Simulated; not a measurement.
# Calculated records

K3As (model cell, started as anti-ReO3 type): phonons and vibrational spectra. It takes space group Pm-3m (No. 221, cubic). Conventional cell: a = 6.432 Å, b = 6.432 Å, c = 6.432 Å, α = 90.00°, β = 90.00°, γ = 90.00°. Nearest to As lie 6 K at 3.22 Å. K has 2 As at 3.22 Å nearest. Farther neighbours are not listed. The calculation used DFT PBEsol, scalar-relativistic, plane waves, PAW, with cutoff 420 eV, 6×6×6 k-mesh, Methfessel-Paxton occupations, smearing width 0.15 eV in one of its runs. The space group (within 0.01 Å) is Pm-3m. The volume per atom is 66.5 Å³. The electronic character is no gap on this mesh, the highest optical mode at the zone centre (no LO-TO term) is 162 cm⁻¹ and the lowest optical zone-centre mode is 41.1 cm⁻¹. The imaginary modes at Γ (the only wavevector solved) are none. It took 1 run, 15 s in all on 4 threads of AMD EPYC 9R45 (Zen 5), shared host (the runs of this entry). The structure is stable against zone-centre distortions, since no mode there is imaginary; runs at other wavevectors are not part of this account. The optical modes at Γ span 41 to 162 cm⁻¹. The structure was built from a prototype and need not be the compound's stable phase. With no gap, or one that is small against the smearing, the frequencies hang on the k mesh and the smearing, most of all near Kohn anomalies. The starting cell was built on a prototype and not taken from a measurement, so the phase need not exist. These are harmonic frequencies at zero temperature: anharmonic shifts, linewidths and thermal expansion are left out.

[Hosts, paths, dates, database ids (printed as entryN), source tags and the programs' standing remarks are cut or masked in the printed files.]
